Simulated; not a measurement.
# Simulated STM of 1T-TiS2, 3 layers, AA, part 2 of 2

Wanted: filled- and empty-state images of 1T-TiS2, 3 layers, AA.

Plane-wave DFT, r2SCAN-D4, built-in PAW (the session's first sound run).

So far. Step 2 (Relaxation): The lattice constant a goes from 3.410 to 3.414 Å. Step 3 (Band densities for the images): Over the biases and setpoints the corrugation runs from 0.12 to 0.98 Å.

### Step 4. A changed input

A run with a changed input: it repeats the earlier run that gave the images with kpoints.mp_grid.grid from [24, 24, 1] to [5, 5, 1]; its output block differs too.

input.yaml

```yaml
crystal:
  lattice:
    - [3.4140318582, 0.0, 0.0]
    - [-1.7070159291, 2.9566383185, 0.0]
    - [0.0, 0.0, 31.409504923]
  atoms:
    - { symbol: S, position: [0.6666666667, 0.3333333333, 0.2706187194] }
    - { symbol: Ti, position: [0.0, 0.0, 0.3153437295] }
    - { symbol: S, position: [0.3333333333, 0.6666666667, 0.3599724261] }
    - { symbol: S, position: [0.6666666667, 0.3333333333, 0.4553500873] }
    - { symbol: Ti, position: [0.0, 0.0, 0.5] }
    - { symbol: S, position: [0.3333333333, 0.6666666667, 0.5446499127] }
    - { symbol: S, position: [0.6666666667, 0.3333333333, 0.6400275739] }
    - { symbol: Ti, position: [0.0, 0.0, 0.6846562705] }
    - { symbol: S, position: [0.3333333333, 0.6666666667, 0.7293812806] }
kpoints:
  mp_grid: { grid: [5, 5, 1] }
hamiltonian:
  xc: r2scan
  dispersion: d4
scf:
  occupations: { method: fermi_dirac, width: 0.05 }
  convergence: { dr2_threshold: 1.0e-09 }
  n_extra_bands: 16
efield:
  axis: 3
  dipole_correction: true
  ramp_position: 0.97
  ramp_width: 0.06
output:
  band_densities: [{ e_range: [-2.0, 0] }, { e_range: [0, 2.0] }]
  write_potential: true
  write_density: true
  volumetric_format: npy
```

Launch:

```console
$ dft run input.yaml --threads 4 --pin off --max-ram 6144MiB --backend cpu --events-out ev --progress --plain --runs-dir out
```

Wall time 17 s (4 threads of Arm Neoverse N1, shared host); peak memory 1.2 GiB; 64 s of CPU time.

| quantity | this run | earlier run | difference |
| --- | --- | --- | --- |
| decay constant at -2 V (Å⁻¹) | 1.437 | 1.440 | -0.0036 |
| corrugation at -2 V, setpoint from 2.5 Å (Å) | 0.7111 | 0.6750 | 0.036 |
| decay constant at +2 V (Å⁻¹) | 1.191 | 1.195 | -0.0044 |
| corrugation at +2 V, setpoint from 2.5 Å (Å) | 0.5243 | 0.5623 | -0.038 |

What moves beyond 0.01 in its unit (for the dipole 0.5 % and 5e-5 e·Å, for corrugations under 0.1 Å a tenth of their size): corrugation at +2 V, setpoint from 2.5 Å (-0.038 Å) and corrugation at -2 V, setpoint from 2.5 Å (+0.0361 Å).

The change shows in the results, which are not taken further.

### Step 5. A changed input: efield.ramp_width = 0.15

Another changed input: it repeats the earlier run that gave the images with efield.ramp_width from 0.06 to 0.15; its output block differs too.

input.yaml, as its differences from that of step 4:

```diff
@@ -16,3 +16,3 @@
 kpoints:
-  mp_grid: { grid: [5, 5, 1] }
+  mp_grid: { grid: [24, 24, 1] }
 hamiltonian:
@@ -28,3 +28,3 @@
   ramp_position: 0.97
-  ramp_width: 0.06
+  ramp_width: 0.15
 output:
```

Elapsed: 3.1 min, on 4 threads; peak memory 2.1 GiB.

Numbers from this step:

```
dipole along the normal : 3.07e-5 e·Å
```

Tip height over the top atom over a1 and a2. Constant current at the density 3.254e-04 e/Å^3, sample bias -2 V.

Ten even steps from '0' (2.07 Å) to '9' (2.75 Å):
```
0012345667777777665432100
1124456778888887765442110
1245567788888887765542111
2345678889999888765432212
3456788999999988765432222
4567889999999988765432223
5677899999999987765433334
5678899999999887655433345
6788999999999887654333345
6788999999998876554333455
7788999999988776543333456
7788999999887765433233456
7788899988877654332233456
7788888888776543322233456
6777888777665433222233456
6677777766554332212233455
5666666655543322112233455
5555555554433222222233445
4445444443332222222233344
3344333333333333333333333
2222222333333333333333322
1111222333444444444333222
1011122344555555554432211
0001223455566666555432210
0011234556677776655432110
```
Columns: a1 from 0 to 0.96; rows upwards: a2 from 0 to 0.96.

Tip height over the top atom over a1 and a2. Constant current at the density 3.775e-04 e/Å^3, sample bias +2 V.

Values in Å, 12 rows by 16 columns, each cell a mean:
```
2.19 2.26 2.35 2.43 2.50 2.55 2.59 2.60 2.60 2.58 2.54 2.48 2.40 2.32 2.23 2.18
2.30 2.37 2.46 2.54 2.59 2.63 2.65 2.66 2.64 2.61 2.56 2.49 2.40 2.32 2.25 2.24
2.40 2.48 2.56 2.61 2.66 2.69 2.69 2.68 2.66 2.61 2.56 2.48 2.40 2.33 2.30 2.33
2.49 2.55 2.62 2.66 2.70 2.71 2.71 2.69 2.65 2.60 2.53 2.46 2.39 2.35 2.36 2.41
2.54 2.60 2.65 2.68 2.70 2.70 2.69 2.66 2.62 2.56 2.49 2.43 2.38 2.38 2.41 2.47
2.56 2.61 2.65 2.67 2.68 2.67 2.65 2.61 2.56 2.50 2.45 2.40 2.38 2.40 2.45 2.50
2.55 2.59 2.61 2.62 2.62 2.60 2.58 2.53 2.49 2.44 2.40 2.38 2.38 2.41 2.46 2.50
2.51 2.53 2.55 2.55 2.54 2.52 2.49 2.45 2.42 2.39 2.37 2.37 2.38 2.41 2.44 2.47
2.44 2.44 2.45 2.45 2.44 2.42 2.41 2.39 2.38 2.38 2.38 2.38 2.38 2.39 2.40 2.42
2.33 2.33 2.33 2.34 2.35 2.36 2.37 2.39 2.40 2.41 2.40 2.39 2.38 2.36 2.35 2.34
2.23 2.22 2.24 2.28 2.33 2.37 2.41 2.44 2.46 2.46 2.45 2.42 2.38 2.34 2.29 2.25
2.16 2.19 2.25 2.32 2.40 2.46 2.50 2.52 2.53 2.52 2.50 2.45 2.39 2.32 2.24 2.19
```
Columns: a1 from 0 to 0.96; rows upwards: a2 from 0 to 0.96.

```csv
quantity,this run,earlier run,difference
decay constant at -2 V (Å⁻¹),1.440,1.440,3.7e-6
"corrugation at -2 V, setpoint from 2.5 Å (Å)",0.6750,0.6750,5.5e-6
decay constant at +2 V (Å⁻¹),1.195,1.195,-5.0e-5
"corrugation at +2 V, setpoint from 2.5 Å (Å)",0.5623,0.5623,2.0e-5
```

Nothing in the table moves by 0.01 in its unit. The run took 18 SCF cycles against 17.

### Step 6. Results

* filled states, sample bias -1.2 V, setpoint the mean density at 2.5 Å: corrugation 0.54 Å, highest over S
* filled states, sample bias -1.2 V, setpoint the mean density at 4 Å: corrugation 0.13 Å, highest over S
* filled states, sample bias -2 V, setpoint the mean density at 2.5 Å: corrugation 0.68 Å, highest over S
* filled states, sample bias -2 V, setpoint the mean density at 4 Å: corrugation 0.19 Å, highest over S
* filled states, sample bias -2.8 V, setpoint the mean density at 2.5 Å: corrugation 0.71 Å, highest over S
* filled states, sample bias -2.8 V, setpoint the mean density at 4 Å: corrugation 0.22 Å, highest over S
* empty states, sample bias +1.2 V, setpoint the mean density at 2.5 Å: corrugation 0.98 Å, highest over S
* empty states, sample bias +1.2 V, setpoint the mean density at 4 Å: corrugation 0.34 Å, highest over S
* empty states, sample bias +2 V, setpoint the mean density at 2.5 Å: corrugation 0.56 Å, highest over S
* empty states, sample bias +2 V, setpoint the mean density at 4 Å: corrugation 0.14 Å, highest over S
* empty states, sample bias +2.8 V, setpoint the mean density at 2.5 Å: corrugation 0.51 Å, highest over S
* empty states, sample bias +2.8 V, setpoint the mean density at 4 Å: corrugation 0.12 Å, highest over S

What this shows: The bright spots lie over S in the filled states and over S in the empty states, with corrugations from 0.12 to 0.98 Å. Between 3 and 5 Å the density falls as exp(−2κz) with κ from 1.19 to 1.48 Å⁻¹, so the current drops by a factor of 11 to 19 per ångström. Biases count from the Fermi level of the run, which lies in the gap, so windows that don't reach a band edge give no image. The Tersoff-Hamann model takes an s-wave tip and leaves out forces between tip and sample. Images nearer than 3 Å are at the edge of what it can describe.

[Logs are printed without paths, hosts, clocks, repeated set-up lines and the standing remarks that a program may print on its own settings, such as how far it seeks lower states.]

[Hosts, paths, dates, database ids (printed as entryN), source tags and the programs' standing remarks are cut or masked in the printed files.]
